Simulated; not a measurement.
## Simulated STM of Pt(110)-(1x2)-La surface alloy

What would an STM show on Pt(110)-(1x2)-La surface alloy at several biases?

Method: plane-wave DFT, PBE-D3(BJ), built-in PAW, in the first sound run; inputs show where later runs differ.

## 1. The structure

The cell holds 10 atoms: 9 Pt and 1 La. Its edges and angles: a = 7.840 Å, b = 2.772 Å, c = 23.980 Å, α = 90.0°, β = 90.0°, γ = 90.0°. Vacuum lies along c.

## 2. Relaxation

The structure is relaxed first, because levels and dipoles at a surface follow the positions of the outer atoms.

File input.yaml:

```yaml
crystal:
  lattice:
    - [7.84, 0.0, 0.0]
    - [0.0, 2.7718585823, 0.0]
    - [0.0, 0.0, 23.9797171645]
  atoms:
    - { symbol: Pt, position: [0.0, 0.0, 0.3544662325] }
    - { symbol: Pt, position: [0.5, 0.0, 0.3544662325] }
    - { symbol: Pt, position: [0.25, 0.5, 0.4122621307] }
    - { symbol: Pt, position: [0.75, 0.5, 0.4122621307] }
    - { symbol: Pt, position: [0.0, 0.0, 0.4700580288] }
    - { symbol: Pt, position: [0.5, 0.0, 0.4700580288] }
    - { symbol: Pt, position: [0.25, 0.5, 0.527853927] }
    - { symbol: Pt, position: [0.75, 0.5, 0.527853927] }
    - { symbol: Pt, position: [0.0, 0.0, 0.5856498251] }
    - { symbol: La, position: [0.5, 0.0, 0.6455337675] }
kpoints:
  mp_grid: { grid: [4, 10, 1] }
hamiltonian:
  xc: pbe
  dispersion: d3bj
scf:
  occupations: { method: fermi_dirac, width: 0.1 }
  convergence: { dr2_threshold: 1.0e-08 }
efield:
  axis: 3
  dipole_correction: true
  ramp_position: 0.97
  ramp_width: 0.06
relax:
  f_tol: 0.015
  max_steps: 90
  constraints: [{ sites: [0, 1, 2, 3] }]
output:
  write_potential: true
  write_density: true
  volumetric_format: npy
```

On the command line:

```sh
dft run input.yaml --threads 4 --pin off --max-ram 6144MiB --backend cpu --events-out ev --progress --plain --runs-dir out
```

Numbers of over 12 decimals in the logs are rounded to 6 here.

The log of the run:

```text
Engine: dft, x86_64-unknown-linux-gnu
Pseudopotentials: kind: paw
Pseudopotential: Pt, paw, valence charge 18, recommended cutoff 420 eV (normal), Pt.paw
Pseudopotential: La, paw, valence charge 11, recommended cutoff 420 eV (normal), La.paw
Functional definition: PBE
  parameter kappa = 0.804
  parameter beta = 0.066725
  exchange = pbe_x(kappa = kappa, mu = beta*pi^2/3)
  correlation = pbe_c(beta = beta)
Crystal: 10 atoms, lattice volume = 521.112 Å³
Basis set: ecut = 420 eV, 10215 PW (Γ), exchange–correlation on 108×40×324 points (8 copies of the dense FFT grid, shifted against one another)
Bands: 104, of which v1, the nominal top of the filled ones, is band 87 counted from 1 (86 counted from 0)
Symmetry: 4 space group operations
Space group: Pmm2 (ITA 25), of the structure as read, at distance tolerance 8.0e-5 Å
k-points: 18 of 40
Non-local potential: Pt, projectors of the file, l = 0: 3, l = 1: 2, l = 2: 2, l = 3: 1
Non-local potential: La, projectors of the file, l = 0: 3, l = 1: 2, l = 2: 2, l = 3: 3
PAW form: soft (Blöchl's): semilocal exchange-correlation on the pseudo side does not see the compensation charge
PAW one-centre angular grid: Pt, 590 points (default); XC on 64 Gauss nodes
PAW one-centre angular grid: La, 590 points (default); XC on 64 Gauss nodes
Initial density: superposition of atomic densities (neutral atoms: chi_scale 0, normalization atom), corrected by the library's trained network
Initial wavefunctions: pseudopotential atomic-orbital guess
Functional: x = pbe(κ = 0.804, μ = 0.219515), c = pbe(β = 0.066725)
SCF iter   1: F=—  HF=-118957.645201 eV  |F-HF|=—  |Δ(HF+E_count)|=         —  Δρ=8.28e-3  dr2=3.80e0  ethr=1.77e-3  p=0.228 e·Å  D=7.93e-2 V/Å  ΔV_dip=-1.90 eV  dr2_dipole=1.72e0  V_vac-E_F(+/−)=3.13/5.03 eV  ⟨swp⟩=7.9  Hψ=7726  notcnv=0
efield: sawtooth ramp at fractional position 0.9700 (set: `efield.ramp_position`, or a place that a band, a saddle search or an elastic batch's reference lends), width 0.0600; the density the first Hamiltonian is built on has a dipole p = 0.228 e·Å; the dipole correction subtracts the counter field D = 7.93e-2 V/Å, which shifts the + side's vacuum level by -1.90 eV against the − side's; the planar-averaged density in the ramp window peaks in size at 3.3e-5 e/Å³
preconditioner: auto → LDOS  [metal: Δε(μ)=0.019 eV  Ē_g=5.614 eV  σ=0.100 eV  W_gap=0.05  n_scr=78 (ndim 8)  ℏωp=16.2 eV  f_vac=0.598  D(μ)=17.14/eV (n_scr^D=114)  β→1.0]
SCF iter   2: F=—  HF=-118957.553962 eV  |F-HF|=—  |Δ(HF+E_count)|=   9.12e-2  Δρ=4.33e-3  dr2=1.35e-1  ethr=1.77e-3  p=0.309 e·Å  D=1.07e-1 V/Å  ΔV_dip=-2.57 eV  dr2_dipole=2.31e-3  V_vac-E_F(+/−)=2.80/5.37 eV  ⟨swp⟩=2.0  Hψ=2361  notcnv=0  defer=10
SCF iter   3: F=—  HF=-118957.550569 eV  |F-HF|=—  |Δ(HF+E_count)|=   3.39e-3  Δρ=2.32e-3  dr2=7.21e-2  ethr=7.81e-5  p=0.309 e·Å  D=1.07e-1 V/Å  ΔV_dip=-2.57 eV  dr2_dipole=3.00e-4  V_vac-E_F(+/−)=2.74/5.31 eV  ⟨swp⟩=2.1  Hψ=3062  notcnv=0  defer=10
SCF iter   4: F=—  HF=-118957.543273 eV  |F-HF|=—  |Δ(HF+E_count)|=   7.30e-3  Δρ=1.01e-3  dr2=1.06e-2  ethr=4.16e-5  p=0.316 e·Å  D=1.10e-1 V/Å  ΔV_dip=-2.63 eV  dr2_dipole=2.64e-5  V_vac-E_F(+/−)=2.74/5.37 eV  ⟨swp⟩=2.0  Hψ=3015  notcnv=0  defer=10
SCF iter   5: F=—  HF=-118957.543464 eV  |F-HF|=—  |Δ(HF+E_count)|=   1.92e-4  Δρ=4.15e-4  dr2=4.33e-3  ethr=6.12e-6  p=0.319 e·Å  D=1.11e-1 V/Å  ΔV_dip=-2.65 eV  dr2_dipole=7.63e-7  V_vac-E_F(+/−)=2.72/5.38 eV  ⟨swp⟩=2.1  Hψ=2714  notcnv=0  defer=10
SCF iter   6: F=—  HF=-118957.543050 eV  |F-HF|=—  |Δ(HF+E_count)|=   4.14e-4  Δρ=1.78e-4  dr2=3.72e-4  ethr=2.50e-6  p=0.320 e·Å  D=1.11e-1 V/Å  ΔV_dip=-2.67 eV  dr2_dipole=2.13e-6  V_vac-E_F(+/−)=2.72/5.39 eV  ⟨swp⟩=2.0  Hψ=2668  notcnv=0  defer=10
SCF iter   7: F=—  HF=-118957.543027 eV  |F-HF|=—  |Δ(HF+E_count)|=   2.29e-5  Δρ=7.30e-5  dr2=8.38e-5  ethr=2.15e-7  p=0.321 e·Å  D=1.11e-1 V/Å  ΔV_dip=-2.67 eV  dr2_dipole=1.47e-6  V_vac-E_F(+/−)=2.72/5.39 eV  ⟨swp⟩=2.2  Hψ=2911  notcnv=0  defer=10
SCF iter   8: F=—  HF=-118957.543041 eV  |F-HF|=—  |Δ(HF+E_count)|=   1.41e-5  Δρ=4.40e-5  dr2=2.56e-5  ethr=4.84e-8  p=0.320 e·Å  D=1.11e-1 V/Å  ΔV_dip=-2.67 eV  dr2_dipole=2.59e-7  V_vac-E_F(+/−)=2.72/5.39 eV  ⟨swp⟩=2.0  Hψ=2714  notcnv=0  defer=10
SCF iter   9: F=—  HF=-118957.543030 eV  |F-HF|=—  |Δ(HF+E_count)|=   1.16e-5  Δρ=1.68e-5  dr2=4.56e-6  ethr=1.48e-8  p=0.320 e·Å  D=1.11e-1 V/Å  ΔV_dip=-2.67 eV  dr2_dipole=4.71e-8  V_vac-E_F(+/−)=2.72/5.39 eV  ⟨swp⟩=2.0  Hψ=2720  notcnv=0  defer=10
SCF iter  10: F=—  HF=-118957.543536 eV  |F-HF|=—  |Δ(HF+E_count)|=   5.07e-4  Δρ=7.76e-6  dr2=5.17e-7  ethr=2.64e-9  p=0.320 e·Å  D=1.11e-1 V/Å  ΔV_dip=-2.67 eV  dr2_dipole=1.77e-9  V_vac-E_F(+/−)=2.72/5.39 eV  ⟨swp⟩=2.0  Hψ=2737  notcnv=0  defer=10
SCF iter  11: F=—  HF=-118957.543537 eV  |F-HF|=—  |Δ(HF+E_count)|=   4.29e-7  Δρ=3.07e-6  dr2=1.19e-7  ethr=2.99e-10  p=0.320 e·Å  D=1.11e-1 V/Å  ΔV_dip=-2.67 eV  dr2_dipole=7.47e-9  V_vac-E_F(+/−)=2.72/5.39 eV  ⟨swp⟩=2.0  Hψ=2782  notcnv=0  defer=10
SCF iter  12: F=—  HF=-118957.543537 eV  |F-HF|=—  |Δ(HF+E_count)|=   1.08e-7  Δρ=1.39e-6  dr2=2.78e-8  ethr=6.86e-11  p=0.320 e·Å  D=1.11e-1 V/Å  ΔV_dip=-2.67 eV  dr2_dipole=5.31e-9  V_vac-E_F(+/−)=2.72/5.39 eV  ⟨swp⟩=2.4  Hψ=2632  notcnv=0  defer=10
SCF iter  13: F=-118957.543537 eV  HF=-118957.543537 eV  |F-HF|=6.55e-10  |Δ(HF+E_count)|=   1.57e-8  Δρ=6.46e-7  dr2=5.35e-9  ethr=5.78e-12  p=0.320 e·Å  D=1.11e-1 V/Å  ΔV_dip=-2.67 eV  dr2_dipole=1.38e-9  V_vac-E_F(+/−)=2.72/5.39 eV  ⟨swp⟩=9.3  Hψ=12819  notcnv=0
SCF 1 converged in 13 iterations: F = -118957.543537 eV  dr2 = 5.35e-9
  greatest PAW one-centre occupation: 1.000 electrons in one spin orbital (limit 2), on the Pt atom at site 5 (counted from 0), in its partial waves of l = 0
relax step   1: F+E_penalty+E_count = -118957.54353676 eV  Δ(F+E_penalty+E_count) = +0.000e0 eV  max|allowed force component| = 1.984e0 eV/Å  Δτ_max = 0.0000 Å  (13 SCF iters, accepted)
Initial density: handed on by an earlier stage of this run
Initial wavefunctions: those handed on with the density
iter 1 solved again at ethr=5.30e-4 eV; its pass at ethr=3.10e-3 eV (dr2=9.17e-1 eV) is discarded
SCF iter   1: F=—  HF=-118958.373077 eV  |F-HF|=—  |Δ(HF+E_count)|=         —  Δρ=7.60e-3  dr2=8.82e-1  ethr=5.30e-4  p=0.320 e·Å  D=1.11e-1 V/Å  ΔV_dip=-2.67 eV  dr2_dipole=1.82e-1  V_vac-E_F(+/−)=2.73/5.40 eV  ⟨swp⟩=1.2  Hψ=6838  notcnv=0  defer=7
[...]
relax step   5: F+E_penalty+E_count = -118959.55796979 eV  Δ(F+E_penalty+E_count) = -2.586e-1 eV  max|allowed force component| = 6.605e-1 eV/Å  Δτ_max = 0.1978 Å  (12 SCF iters, accepted)
[...]
relax step   6: F+E_penalty+E_count = -118959.65571058 eV  Δ(F+E_penalty+E_count) = -9.774e-2 eV  max|allowed force component| = 1.167e-1 eV/Å  Δτ_max = 0.2000 Å  (12 SCF iters, accepted)
[...]
relax step   7: F+E_penalty+E_count = -118959.65781994 eV  Δ(F+E_penalty+E_count) = -2.109e-3 eV  max|allowed force component| = 1.666e-1 eV/Å  Δτ_max = 0.0402 Å  (10 SCF iters, accepted)
SCF iter   1: F=—  HF=-118959.660231 eV  |F-HF|=—  |Δ(HF+E_count)|=         —  Δρ=6.63e-4  dr2=2.61e-3  ethr=2.53e-5  p=0.316 e·Å  D=1.10e-1 V/Å  ΔV_dip=-2.63 eV  dr2_dipole=7.58e-5  V_vac-E_F(+/−)=2.75/5.38 eV  ⟨swp⟩=2.1  Hψ=3429  notcnv=0  defer=14
efield: sawtooth ramp at fractional position 0.9700 (set: `efield.ramp_position`, or a place that a band, a saddle search or an elastic batch's reference lends), width 0.0600; the density the first Hamiltonian is built on has a dipole p = 0.316 e·Å; the dipole correction subtracts the counter field D = 1.10e-1 V/Å, which shifts the + side's vacuum level by -2.63 eV against the − side's; the planar-averaged density in the ramp window peaks in size at 6.1e-7 e/Å³
preconditioner: auto → LDOS  [metal: Δε(μ)=0.013 eV  Ē_g=5.933 eV  σ=0.100 eV  W_gap=0.03  n_scr=78 (ndim 8)  ℏωp=16.2 eV  f_vac=0.624  D(μ)=15.16/eV (n_scr^D=82)  β→1.0]
SCF iter   2: F=—  HF=-118959.660027 eV  |F-HF|=—  |Δ(HF+E_count)|=   2.05e-4  Δρ=2.11e-4  dr2=3.87e-4  ethr=1.51e-6  p=0.316 e·Å  D=1.10e-1 V/Å  ΔV_dip=-2.63 eV  dr2_dipole=1.46e-5  V_vac-E_F(+/−)=2.75/5.38 eV  ⟨swp⟩=2.0  Hψ=3060  notcnv=0  defer=14
SCF iter   3: F=—  HF=-118959.660016 eV  |F-HF|=—  |Δ(HF+E_count)|=   1.09e-5  Δρ=9.65e-5  dr2=1.29e-4  ethr=2.24e-7  p=0.316 e·Å  D=1.10e-1 V/Å  ΔV_dip=-2.63 eV  dr2_dipole=1.50e-8  V_vac-E_F(+/−)=2.75/5.38 eV  ⟨swp⟩=2.0  Hψ=2934  notcnv=0  defer=14
SCF iter   4: F=—  HF=-118959.660006 eV  |F-HF|=—  |Δ(HF+E_count)|=   9.86e-6  Δρ=4.11e-5  dr2=1.60e-5  ethr=7.45e-8  p=0.316 e·Å  D=1.10e-1 V/Å  ΔV_dip=-2.63 eV  dr2_dipole=7.84e-9  V_vac-E_F(+/−)=2.75/5.38 eV  ⟨swp⟩=2.0  Hψ=2710  notcnv=0  defer=14
SCF iter   5: F=—  HF=-118959.659984 eV  |F-HF|=—  |Δ(HF+E_count)|=   2.15e-5  Δρ=1.37e-5  dr2=3.76e-6  ethr=9.27e-9  p=0.316 e·Å  D=1.10e-1 V/Å  ΔV_dip=-2.63 eV  dr2_dipole=6.02e-8  V_vac-E_F(+/−)=2.75/5.38 eV  ⟨swp⟩=2.0  Hψ=2797  notcnv=0  defer=14
SCF iter   6: F=—  HF=-118959.660501 eV  |F-HF|=—  |Δ(HF+E_count)|=   5.17e-4  Δρ=5.61e-6  dr2=4.89e-7  ethr=2.17e-9  p=0.316 e·Å  D=1.10e-1 V/Å  ΔV_dip=-2.63 eV  dr2_dipole=8.48e-9  V_vac-E_F(+/−)=2.75/5.38 eV  ⟨swp⟩=2.1  Hψ=2567  notcnv=0  defer=14
SCF iter   7: F=—  HF=-118959.660501 eV  |F-HF|=—  |Δ(HF+E_count)|=   2.05e-7  Δρ=3.05e-6  dr2=1.15e-7  ethr=2.83e-10  p=0.316 e·Å  D=1.10e-1 V/Å  ΔV_dip=-2.63 eV  dr2_dipole=3.85e-9  V_vac-E_F(+/−)=2.75/5.38 eV  ⟨swp⟩=2.1  Hψ=2708  notcnv=0  defer=14
SCF iter   8: F=—  HF=-118959.660501 eV  |F-HF|=—  |Δ(HF+E_count)|=   9.38e-8  Δρ=1.54e-6  dr2=3.47e-8  ethr=6.67e-11  p=0.316 e·Å  D=1.10e-1 V/Å  ΔV_dip=-2.63 eV  dr2_dipole=1.26e-9  V_vac-E_F(+/−)=2.75/5.38 eV  ⟨swp⟩=1.8  Hψ=2100  notcnv=0  defer=14
SCF iter   9: F=-118959.660501 eV  HF=-118959.660501 eV  |F-HF|=1.02e-8  |Δ(HF+E_count)|=   3.42e-8  Δρ=6.00e-7  dr2=4.25e-9  ethr=5.78e-12  p=0.316 e·Å  D=1.10e-1 V/Å  ΔV_dip=-2.63 eV  dr2_dipole=4.19e-11  V_vac-E_F(+/−)=2.75/5.38 eV  ⟨swp⟩=8.3  Hψ=13645  notcnv=0
SCF 8 converged in 9 iterations: F = -118959.660501 eV  dr2 = 4.25e-9
relax step   8: F+E_penalty+E_count = -118959.66050144 eV  Δ(F+E_penalty+E_count) = -2.682e-3 eV  max|allowed force component| = 1.158e-2 eV/Å  Δτ_max = 0.0115 Å  (9 SCF iters, accepted)
NSCF: frozen V_eff on 18 k-points
the band table was solved once a step of the walk had ended and its energy, with any forces and stress, was formed, with the checks that follow a solve (8282 applications of the Hamiltonian). They found nothing against the state; the energy, forces and stress were not computed again (output.eigenvalues in the input reference)
WARN: The output density's exchange-correlation potential varies sharply where the density is thin. Do not read a vacuum level from v_tot or v_xc, or from such a field of the output density. On a cell that repeats whose density bears no net charge and no dipole along the vacuum's axis use v_es (v_loc + v_h of the components); under efield.dipole_correction with no amplitude use v_es + v_field, which holds any externa [...]
SCF converged after 9 iterations
Free energy (F): -118959.660501 eV
Harris-Foulkes:  -118959.660501 eV  (|F-HF|=1.02e-8)
Internal energy: -118959.171464 eV  (E = F + TS)
E sigma→0 (E₀):  -118959.415983 eV
Entropy (-TS):   -0.489037 eV (-48.904 meV/atom)
Fermi energy:    4.104033 eV
Dipole field:    D = 0.109732 V/Å  (p = 0.316011 e·Å, saw-weighted, corrected)
Work function:   Φ+ = 2.7517 eV   Φ− = 5.3830 eV
Levels:          The Fermi level and band energies are counted from a zero that moves with the ramp; work functions are not
--- Per-component energies (eV) ---
  E_band       = -4342.391972
  E_kinetic    = 5934.980536
  E_local      = -266320.507817  (includes V_loc(G=0)·N_el)
  E_nonlocal   = 1898.252704
  E_hartree    = 129831.447079
  E_xc         = -2492.621941
  E_vxc        = -2868.988527  (∫ρ·V_xc dr)
  E_paw        = -90504.960548  (= ΣΔE_a)
  E_vpaw       = -2663.772485  (= ΣTr[D̂ρ^β])
  E_aug_tail   = 0.001782  (compensation charges beyond the density's cutoff)
  E_efield     = 0.017338  (sawtooth field / dipole correction)
  E_vefield    = 14.743334  (∫n·V_field dr)
  E_ewald      = 102699.382074
  E_disp       = -5.162671  (pairwise vdW)
  E_smearing   = -0.489037  (= −TS)
  E_closure    = 0.000000  (closes the sum)
  Σ components = -118959.660501   (vs F -118959.660501, Δ=0.00e0)
--- Forces (eV/Å), atoms counted from 1 ---
  atom   1  Pt     0.00000000     0.00000000     0.67971322
  atom   2  Pt     0.00000000     0.00000000     0.70515987
  atom   3  Pt     0.54677073     0.00000000    -0.70067399
  atom   4  Pt    -0.54677073     0.00000000    -0.70067399
  atom   5  Pt     0.00000000     0.00000000     0.00447867
  atom   6  Pt     0.00000000     0.00000000    -0.00635074
  atom   7  Pt    -0.00617475     0.00000000    -0.00052376
  atom   8  Pt     0.00617475     0.00000000    -0.00052376
  atom   9  Pt     0.00000000     0.00000000     0.00779535
  atom  10  La     0.00000000     0.00000000     0.01158090
  max |Σ_I F_I| component: 1.82e-5 eV/Å
--- Band table (eV; the first three rows and the last of 18) ---
  k-point 0: bands = [... 83 lower, 3.6386, 3.7882, 3.8363, 3.9488, 3.9744, 4.0463, 4.1401, 4.1650, ... 13 higher]
  k-point 1: bands = [... 83 lower, 3.4128, 3.5278, 3.6878, 3.9066, 3.9837, 4.0189, 4.0264, 4.4154, ... 13 higher]
  k-point 2: bands = [... 83 lower, 3.3121, 3.6317, 3.6395, 3.9914, 4.0429, 4.3224, 4.3657, 4.9347, ... 13 higher]
  k-point 17: bands = [... 83 lower, 4.3060, 4.3065, 4.4118, 4.6522, 5.5936, 5.8885, 5.8890, 6.0218, ... 13 higher]
--- Relaxed structure (8 steps of the walk, 8 accepted, 0 SCFs on fresh bases) ---
  F+E_penalty+E_count = -118959.66050144 eV   max|allowed force component| = 1.158e-2 eV/Å
  atoms:
    - { symbol: Pt, position: [0.0, 0.0, 0.3544662325] }
    - { symbol: Pt, position: [0.5, 0.0, 0.3544662325] }
    - { symbol: Pt, position: [0.25, 0.5, 0.4122621307] }
    - { symbol: Pt, position: [0.75, 0.5, 0.4122621307] }
    - { symbol: Pt, position: [0.0, 0.0, 0.468932] }
    - { symbol: Pt, position: [0.5, 0.0, 0.474357] }
    - { symbol: Pt, position: [0.256008, 0.5, 0.533702] }
    - { symbol: Pt, position: [0.743992, 0.5, 0.533702] }
    - { symbol: Pt, position: [0.0, 0.0, 0.582335] }
    - { symbol: La, position: [0.5, 0.0, 0.603041] }
```

It took 2.4 min on 4 threads of Intel Xeon Platinum 8488C (Sapphire Rapids), shared host; peak memory 1.8 GiB.

Step by step:

```csv
step,energy less that of the first step (eV),largest force component (eV/Å)
1,0.0000,1.9838
2,-0.7332,2.1272
3,-1.3026,2.0678
4,-1.7559,1.6409
5,-2.0144,0.6605
6,-2.1122,0.1167
7,-2.1143,0.1666
8,-2.1170,0.0116
```

Forces are held to the 4 operations that the run works with; a distortion that breaks them can't arise in this run.

The atoms that moved most (Å):

```
atom      dx     dy      dz  length
La10   0.000  0.000  -1.019   1.019
 Pt7   0.047  0.000   0.140   0.148
 Pt8  -0.047  0.000   0.140   0.148
 Pt6   0.000  0.000   0.103   0.103
 Pt9   0.000  0.000  -0.079   0.079
 Pt5   0.000  0.000  -0.027   0.027
```

Numbers from this step:

* energy at zero smearing: -118959.4160 eV
* work function, upper face: 2.752 eV
* work function, lower face: 5.383 eV
* dipole along the normal: 0.3160 e·Å
* step between the vacuum levels: -2.631 eV

The relaxation took 8 steps and lowered the energy by 2.1 eV; the largest force on the free atoms ends at 0.012 eV/Å.

The work function of the upper face is 2.75 eV.

(Part 1 of 3 ends here.)

[Logs are printed without paths, hosts, clocks, repeated set-up lines and the standing remarks that a program may print on its own settings, such as how far it seeks lower states.]

[Hosts, paths, dates, database ids (printed as entryN), source tags and the programs' standing remarks are cut or masked in the printed files.]
